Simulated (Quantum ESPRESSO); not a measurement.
# Thickness dependence of 1T-TiSe2, part 6 of 7

Aim: screening, gap and ionisation potential of 1T-TiSe2 against the number of layers.

Quantum ESPRESSO 7.5; plane-wave DFT, PBE, GBRV ultrasoft pseudopotentials.

So far. Step 8 (Band structure, 1 layer: no field): By band count these two levels touch or overlap: there is no gap, and they are no band edges. Step 10 (Variable-cell relaxation, 2 layers):  The last row is no step: it is a fresh SCF in the final cell with a new plane-wave basis, +0 meV from the row before.

## 11. Self-consistent run, 2 layers: no field

Level of this step: plane-wave DFT, PBE, GBRV ultrasoft pseudopotentials (Quantum ESPRESSO 7.5).

Input file n2.f0.in:

```
&control
  prefix = 'n2.f0'
  outdir = './out'
  pseudo_dir = './pseudo'
  calculation = 'scf'
  tprnfor = .true.
  tefield = .true.
  dipfield = .true.
/
&system
  ibrav = 0
  nat = 6
  ntyp = 2
  ecutwfc = 40
  ecutrho = 200
  occupations = 'smearing'
  smearing = 'fd'
  degauss = 0.004
  edir = 3
  emaxpos = 0.97
  eopreg = 0.04
  eamp = 0.0
  nbnd = 28
/
&electrons
  conv_thr = 1e-09
  mixing_beta = 0.4
  electron_maxstep = 120
  mixing_mode = 'plain'
/
ATOMIC_SPECIES
  Se  78.9710  se_pbe_v1.uspp.F.UPF
  Ti  47.8670  ti_pbe_v1.4.uspp.F.UPF
CELL_PARAMETERS angstrom
  3.48242931200000 0.00000000000000 0.00000000000000
  -1.74121465600000 3.01587225100000 0.00000000000000
  0.00000000000000 0.00000000000000 27.10987518200000
ATOMIC_POSITIONS crystal
  Se  0.666666666700 0.333333333300 0.332347732300
  Ti  0.000000000000 0.000000000000 0.390304789400
  Se  0.333333333300 0.666666666700 0.447588543500
  Se  0.666666666700 0.333333333300 0.552411456500
  Ti  0.000000000000 0.000000000000 0.609695210600
  Se  0.333333333300 0.666666666700 0.667652267700
K_POINTS automatic
  12 12 1 0 0 0
```

On the command line:

```
OMP_NUM_THREADS=1 mpirun -n 4 pw.x -nk 4 -in n2.f0.in > n2.f0.out
```

The program printed:

```text
[banner, memory and clock lines left out]
Program PWSCF v.7.5 starts
[...]
number of electrons       =        48.00
     number of Kohn-Sham states=           28
     kinetic-energy cutoff     =      40.0000  Ry
     charge density cutoff     =     200.0000  Ry
[...]
number of k points=    74  Fermi-Dirac smearing, width (Ry)=  0.0040
[...]
Dense  grid:    91857 G-vectors     FFT dimensions: (  30,  30, 240)
[...]
negative rho (up, down):  6.805E-03 0.000E+00
[...]
Starting wfcs are   36 randomized atomic wfcs
[...]
negative rho (up, down):  6.106E-03 0.000E+00
[...]
estimated scf accuracy    <       0.56740562 Ry
[...]
negative rho (up, down):  6.342E-03 0.000E+00
[...]
estimated scf accuracy    <       0.71386202 Ry
[...]
negative rho (up, down):  6.121E-03 0.000E+00
[...]
estimated scf accuracy    <       0.03251218 Ry
[...]
negative rho (up, down):  6.124E-03 0.000E+00
[...]
estimated scf accuracy    <       0.15201933 Ry
[...]
negative rho (up, down):  6.149E-03 0.000E+00
[...]
estimated scf accuracy    <       0.23972651 Ry
[...]
negative rho (up, down):  5.881E-03 0.000E+00
[...]
estimated scf accuracy    <       0.01139443 Ry
[...]
negative rho (up, down):  5.857E-03 0.000E+00
[...]
estimated scf accuracy    <       0.01848659 Ry
[...]
negative rho (up, down):  5.867E-03 0.000E+00
[...]
estimated scf accuracy    <       0.00306353 Ry
[...]
negative rho (up, down):  5.876E-03 0.000E+00
[...]
estimated scf accuracy    <       0.00087969 Ry
[...]
negative rho (up, down):  5.862E-03 0.000E+00
[...]
estimated scf accuracy    <       0.00071198 Ry
[...]
negative rho (up, down):  5.864E-03 0.000E+00
[...]
estimated scf accuracy    <       0.00005413 Ry
[...]
negative rho (up, down):  5.866E-03 0.000E+00
[...]
estimated scf accuracy    <       0.00005689 Ry
[...]
negative rho (up, down):  5.868E-03 0.000E+00
[...]
estimated scf accuracy    <       0.00001357 Ry
[...]
negative rho (up, down):  5.869E-03 0.000E+00
[...]
estimated scf accuracy    <       0.00000074 Ry
[...]
negative rho (up, down):  5.869E-03 0.000E+00
[...]
estimated scf accuracy    <       0.00000023 Ry
[...]
negative rho (up, down):  5.870E-03 0.000E+00
[...]
estimated scf accuracy    <       0.00000010 Ry
[...]
negative rho (up, down):  5.870E-03 0.000E+00
[...]
estimated scf accuracy    <       0.00000012 Ry
[...]
negative rho (up, down):  5.870E-03 0.000E+00
[...]
estimated scf accuracy    <          1.6E-09 Ry
[...]
negative rho (up, down):  5.870E-03 0.000E+00
[...]
Total length         49.1810 bohr
[...]
estimated scf accuracy    <       0.00000001 Ry
[...]
negative rho (up, down):  5.870E-03 0.000E+00
[...]
Computed dipole along edir(3) :
        Dipole                0.0000 Ry au,          0.0000 Debye
        Dipole field          0.0000 Ry au,
        Potential amp.       -0.0000 Ry
        Total length         49.1810 bohr
[...]
the Fermi energy is     0.6786 ev
!    total energy              =    -413.40100849 Ry
     estimated scf accuracy    <          2.7E-11 Ry
     smearing contrib. (-TS)   =      -0.00121071 Ry
     internal energy E=F+TS    =    -413.39979778 Ry
[...]
one-electron contribution =   -2430.47931787 Ry
     hartree contribution      =    1219.18093041 Ry
     xc contribution           =    -154.99215966 Ry
     ewald contribution        =     952.89074935 Ry
     electric field correction =       0.00000000 Ry
     convergence has been achieved in  20 iterations
     negative rho (up, down):  5.870E-03 0.000E+00
[...]
Total force =     0.007381     Total SCF correction =     0.000023
[...]
```

It took 4 min on 4 MPI ranks of Arm Neoverse V1, shared host; peak memory 0.9 GiB; 16 min of CPU time.

Numbers from this step:

```
free energy                          : -5624.6073 eV
energy at zero smearing              : -5624.5990 eV
Fermi energy                         : 0.6786 eV
dipole along the normal              : 0 e·Å
valence top, on the run's zero       : 1.224 eV
conduction bottom, on the run's zero : 0.5656 eV
```

By band count these two levels touch or overlap: there is no gap, and they are no band edges.

## 12. Electrostatic potential, 2 layers

Input file n2.f0.pot.in:

```
&inputpp
  prefix = 'n2.f0'
  outdir = './out'
  filplot = 'n2.f0.pot.dat'
  plot_num = 11
/
```

On the command line:

```
OMP_NUM_THREADS=1 mpirun -n 4 pp.x -in n2.f0.pot.in > n2.f0.pot.out
```

Wall time 1.1 s (4 MPI ranks); peak memory 0.11 GiB; 4 s of CPU time.

Read from the output:

| Quantity | Value |
| --- | --- |
| work function of the upper face | 5.346 eV |
| slope of the potential above | 3.05e-5 eV/Å |
| upper vacuum line continued to the top atoms, over the Fermi level | 5.346 eV |
| work function of the lower face | 5.347 eV |
| slope of the potential below | -2.14e-5 eV/Å |
| lower vacuum line continued to the bottom atoms, over the Fermi level | 5.346 eV |

## 13. Self-consistent run, 2 layers: field 0.1 V/Å

n2.f1.in is the input of step 11 with these lines changed:

```diff
@@ -1,3 +1,3 @@
 &control
-  prefix = 'n2.f0'
+  prefix = 'n2.f1'
   outdir = './out'
@@ -21,3 +21,3 @@
   eopreg = 0.04
-  eamp = 0.0
+  eamp = 0.00194469
   nbnd = 28
@@ -29,2 +29,3 @@
   mixing_mode = 'plain'
+  startingpot = 'file'
 /
```

On the command line:

```
cp -r out/n2.f0.save out/n2.f1.save
OMP_NUM_THREADS=1 mpirun -n 4 pw.x -nk 4 -in n2.f1.in > n2.f1.out
```

The program printed:

```text
[banner, memory and clock lines left out]
Program PWSCF v.7.5 starts
[...]
number of electrons       =        48.00
     number of Kohn-Sham states=           28
     kinetic-energy cutoff     =      40.0000  Ry
     charge density cutoff     =     200.0000  Ry
[...]
number of k points=    74  Fermi-Dirac smearing, width (Ry)=  0.0040
[...]
Dense  grid:    91857 G-vectors     FFT dimensions: (  30,  30, 240)
[...]
The initial density is read from file :
[...]
negative rho (up, down):  5.870E-03 0.000E+00
[...]
Starting wfcs are   36 randomized atomic wfcs
[...]
negative rho (up, down):  5.845E-03 0.000E+00
[...]
estimated scf accuracy    <       0.28999329 Ry
[...]
negative rho (up, down):  4.955E-03 0.000E+00
[...]
estimated scf accuracy    <     359.42717021 Ry
[...]
negative rho (up, down):  4.971E-03 0.000E+00
[...]
estimated scf accuracy    <       0.09554514 Ry
[...]
negative rho (up, down):  4.948E-03 0.000E+00
[...]
estimated scf accuracy    <       0.05083190 Ry
[...]
negative rho (up, down):  4.956E-03 0.000E+00
[...]
estimated scf accuracy    <       0.04075911 Ry
[...]
negative rho (up, down):  4.989E-03 0.000E+00
[...]
estimated scf accuracy    <       0.03026351 Ry
[...]
negative rho (up, down):  5.003E-03 0.000E+00
[...]
estimated scf accuracy    <       0.01449680 Ry
[...]
negative rho (up, down):  5.041E-03 0.000E+00
[...]
estimated scf accuracy    <       0.01387270 Ry
[...]
negative rho (up, down):  5.051E-03 0.000E+00
[...]
estimated scf accuracy    <       0.01199405 Ry
[...]
negative rho (up, down):  5.014E-03 0.000E+00
[...]
estimated scf accuracy    <       0.01181133 Ry
[...]
negative rho (up, down):  5.483E-03 0.000E+00
[...]
estimated scf accuracy    <       0.00918971 Ry
[...]
negative rho (up, down):  5.533E-03 0.000E+00
[...]
estimated scf accuracy    <       0.00585733 Ry
[...]
negative rho (up, down):  5.680E-03 0.000E+00
[...]
estimated scf accuracy    <       0.00029486 Ry
[...]
negative rho (up, down):  5.711E-03 0.000E+00
[...]
estimated scf accuracy    <       0.00069080 Ry
[...]
negative rho (up, down):  5.732E-03 0.000E+00
[...]
estimated scf accuracy    <       0.00130633 Ry
[...]
negative rho (up, down):  5.741E-03 0.000E+00
[...]
estimated scf accuracy    <       0.00172038 Ry
[...]
negative rho (up, down):  5.780E-03 0.000E+00
[...]
estimated scf accuracy    <       0.00275745 Ry
[...]
negative rho (up, down):  5.867E-03 0.000E+00
[...]
estimated scf accuracy    <       0.00028183 Ry
[...]
negative rho (up, down):  5.870E-03 0.000E+00
[...]
estimated scf accuracy    <       0.00000673 Ry
[...]
negative rho (up, down):  5.881E-03 0.000E+00
[...]
estimated scf accuracy    <       0.00003145 Ry
[...]
negative rho (up, down):  5.878E-03 0.000E+00
[...]
estimated scf accuracy    <       0.00000931 Ry
[...]
negative rho (up, down):  5.873E-03 0.000E+00
[...]
estimated scf accuracy    <       0.00000074 Ry
[...]
negative rho (up, down):  5.870E-03 0.000E+00
[...]
estimated scf accuracy    <       0.00000044 Ry
[...]
negative rho (up, down):  5.872E-03 0.000E+00
[...]
estimated scf accuracy    <       0.00000005 Ry
[...]
negative rho (up, down):  5.871E-03 0.000E+00
[...]
estimated scf accuracy    <       0.00000002 Ry
[...]
negative rho (up, down):  5.869E-03 0.000E+00
[...]
estimated scf accuracy    <          8.8E-09 Ry
[...]
negative rho (up, down):  5.869E-03 0.000E+00
[...]
Computed dipole along edir(3) :
        Dipole                0.1233 Ry au,          0.3135 Debye
        Dipole field          0.0008 Ry au,
        E field amplitude [Ha a.u.]:  1.9447E-03
        Potential amp.        0.1119 Ry
        Total length         49.1810 bohr
[...]
the Fermi energy is     0.6941 ev
!    total energy              =    -413.40124849 Ry
     estimated scf accuracy    <          6.2E-10 Ry
     smearing contrib. (-TS)   =      -0.00120998 Ry
     internal energy E=F+TS    =    -413.40003851 Ry
[...]
one-electron contribution =   -2430.47819650 Ry
     hartree contribution      =    1219.17990962 Ry
     xc contribution           =    -154.99212077 Ry
     ewald contribution        =     952.89074935 Ry
     electric field correction =      -0.00038021 Ry
     convergence has been achieved in  27 iterations
     negative rho (up, down):  5.869E-03 0.000E+00
[...]
Total force =     0.007432     Total SCF correction =     0.000115
[...]
```

Wall time 5 min (4 MPI ranks); peak memory 0.9 GiB; 20 min of CPU time.

This step gave:

| Quantity | Value |
| --- | --- |
| free energy | -5624.6105 eV |
| energy at zero smearing | -5624.6023 eV |
| Fermi energy | 0.6941 eV |
| dipole along the normal | 0.06527 e·Å |
| valence top, on the run's zero | 1.239 eV |
| conduction bottom, on the run's zero | 0.5810 eV |

By band count these two levels touch or overlap: there is no gap, and they are no band edges.

## 14. Electrostatic potential, 2 layers

Input file n2.f1.pot.in:

```
&inputpp
  prefix = 'n2.f1'
  outdir = './out'
  filplot = 'n2.f1.pot.dat'
  plot_num = 11
/
```

On the command line:

```
OMP_NUM_THREADS=1 mpirun -n 4 pp.x -in n2.f1.pot.in > n2.f1.pot.out
```

It took 1.1 s on 4 MPI ranks; peak memory 0.11 GiB.

This step gave:

- slope of the potential above: 0.1000 eV/Å
- upper vacuum line continued to the top atoms, over the Fermi level: 5.239 eV
- slope of the potential below: 0.09997 eV/Å
- lower vacuum line continued to the bottom atoms, over the Fermi level: 5.455 eV

The slope in the vacuum is 0.100 eV/Å for an applied 0.10 V/Å, as it should be.

(Part 6 of 7 ends here.)

[Logs are printed without paths, hosts, clocks, repeated set-up lines and the standing remarks that a program may print on its own settings, such as how far it seeks lower states.]

[Hosts, paths, dates, database ids (printed as entryN), source tags and the programs' standing remarks are cut or masked in the printed files.]

[Maps of the electrostatic potential energy from the unnamed code leave out the sawtooth potential of an applied field or a dipole correction, so their vacuum need not be flat; planar profiles and work functions include it.]
